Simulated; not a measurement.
## H-type TaSe2 bilayer (3R stacking): dipole of the cell against applied field, fitted and tested on a withheld row

System: H-type TaSe2 bilayer (3R stacking), 4 Se and 2 Ta in the cell. Cell as run: a = 3.439, b = 3.439, c = 27.735 Å, angles 90.0, 90.0, 120.0°, 6 atoms. From the study “H-type TaSe2 bilayer (3R stacking) in a perpendicular field”.

Method: plane-wave DFT, PBE-D4, built-in PAW; response to a field along the normal, atoms held. The program's warnings: xc potential rough in thin density. There is no gap over 0.03 eV, with or without the field. The first relaxation ran with spin and lost its moment, and the later runs have none; other magnetic states were not tried. Spin-orbit coupling is left out, which matters for the bands of elements this heavy.

The table, with one value held back:

```tsv
applied field (V/Å)	dipole of the cell (e·Å)
-0.25	-0.1684
-0.03	-0.0198
0	0.0005
0.03	0.0207
0.15	?
0.25	0.1694
```

**Question.** Choose a law, fit it, and give the withheld dipole of the cell (applied field = 0.15 V/Å).

**Law.** In a weak field the induced dipole is proportional to the field, so the points should lie on a straight line whose intercept is the permanent dipole. In symbols, p = c0 + c1 F, with dipole of the cell in e·Å.

**Fit.** Least squares on 5 rows: the means are 0 for F and 4.8000e-4 for the value; the sums about the means are Sxx = 0.1268 and Sxy = 0.085665. So c1 = Sxy/Sxx = 0.675591 and c0 = 4.8000e-4 − c1 × 0 = 4.8000e-4.

```tsv
applied field (V/Å)	computed	fit	computed − fit
-0.25	-0.1684	-0.16842	0.00002
-0.03	-0.0198	-0.01979	-0.00001
0	0.0005	0.00048	0.00002
0.03	0.0207	0.02075	-0.00005
0.25	0.1694	0.16938	0.00002
```

The slope, 0.676 e Å²/V, is the response of the cell; times 14.40 eV Å it is a polarisability volume α of 9.73 Å³. Over the cell's area of 10.24 Å², 4πα/A = 11.9 Å, which in a slab model is d (1 − 1/ε).

**Prediction.** At applied field = 0.15 V/Å the law predicts 0.10182 e·Å. The computed value is 0.1018 e·Å, within one unit of its last digit of the prediction. The row lies between fitted rows, so this is an interpolation. The miss is of the size of the rounding of the printed values.

Wall times in the study that this comes from, which may hold more runs than are used here (PBE-D4, TaSe2, 6 atoms, k-mesh 18×18×1, cutoff 420 eV), all on 4 threads of Intel Xeon Platinum 8488C (Sapphire Rapids), shared host:

| run | runs | wall time |
| --- | --- | --- |
| SCF, bands and DOS | 2 | 29 to 31 s each |
| SCF and bands | 4 | 16 to 19 s each |

[Logs are printed without paths, hosts, clocks, repeated set-up lines and the standing remarks that a program may print on its own settings, such as how far it seeks lower states.]

[Hosts, paths, dates, database ids (printed as entryN), source tags and the programs' standing remarks are cut or masked in the printed files.]

[Maps of the electrostatic potential energy from the program leave out the sawtooth potential of an applied field or a dipole correction, so their vacuum need not be flat; planar profiles and work functions include it.]
